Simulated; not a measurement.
## Mo2NF2 MXene under Ti2N(OH)2 MXene, AA: dipole of the cell against applied field, fitted and tested on a withheld row

System: Mo2NF2 MXene under Ti2N(OH)2 MXene, AA, 2 F, 2 Mo, 2 N, 2 H, 2 O and 2 Ti in the cell. Cell as run: a = 2.884, b = 2.884, c = 32.158 Å, angles 90.0, 90.0, 120.0°, 12 atoms. From the study “Stack of Mo2NF2 MXene under Ti2N(OH)2 MXene, unshifted in a perpendicular field”.

Method: plane-wave DFT, PBE-D3(BJ), built-in PAW; response to a field along the normal, atoms held. The program's warnings: vacuum below Fermi and xc potential rough in thin density. There is no gap over 0.03 eV, with or without the field. The first relaxation ran with spin and lost its moment, and the later runs have none; other magnetic states were not tried. Spin-orbit coupling is left out, which matters for the bands of elements this heavy.

Results; the value marked ? is withheld:

| applied field (V/Å) | dipole of the cell (e·Å) |
| --- | --- |
| -0.05 | 0.0992 |
| 0 | 0.1340 |
| 0.05 | ? |
| 0.1 | 0.2030 |
| 0.2 | 0.2712 |
| 0.3 | 0.3387 |

What dipole of the cell should the row at applied field = 0.05 V/Å hold? Fit a suitable law to the other rows.

**Law.** In a weak field the induced dipole is proportional to the field, so the points should lie on a straight line whose intercept is the permanent dipole. In symbols, p = c0 + c1 F, with dipole of the cell in e·Å.

**Fit.** Least squares on 5 rows: the means are 0.11 for F and 0.20922 for the value; the sums about the means are Sxx = 0.082 and Sxy = 0.056119. So c1 = Sxy/Sxx = 0.684378 and c0 = 0.20922 − c1 × 0.11 = 0.133938.

| applied field (V/Å) | computed | fit | computed − fit |
| --- | --- | --- | --- |
| -0.05 | 0.0992 | 0.09972 | -0.00052 |
| 0 | 0.1340 | 0.13394 | 0.00006 |
| 0.1 | 0.2030 | 0.20238 | 0.00062 |
| 0.2 | 0.2712 | 0.27081 | 0.00039 |
| 0.3 | 0.3387 | 0.33925 | -0.00055 |

The slope, 0.684 e Å²/V, is the response of the cell; times 14.40 eV Å it is a polarisability volume α of 9.85 Å³. Over the cell's area of 7.205 Å², 4πα/A = 17.2 Å, which in a slab model is d (1 − 1/ε).

**Prediction.** At applied field = 0.05 V/Å the law predicts 0.16816 e·Å. The computed value is 0.1686 e·Å, 0.00044 above the prediction (0.3 % of it). The row lies between fitted rows, so this is an interpolation. The miss is about equal to the rms residual of the fit, 0.00047.

Wall times in the study that this comes from, which may hold more runs than are used here (PBE-D3(BJ), TiMoHNOF, 12 atoms, k-mesh 18×18×1, cutoff 420 eV), all on 4 threads of Intel Xeon Platinum 8488C (Sapphire Rapids), shared host:

| run | runs | wall time |
| --- | --- | --- |
| SCF, bands and DOS | 2 | 40 to 44 s each |
| SCF and bands | 4 | 23 to 24 s each |

[Hosts, paths, dates, database ids (printed as entryN), source tags and the programs' standing remarks are cut or masked in the printed files.]

[Maps of the electrostatic potential energy from the program leave out the sawtooth potential of an applied field or a dipole correction, so their vacuum need not be flat; planar profiles and work functions include it.]
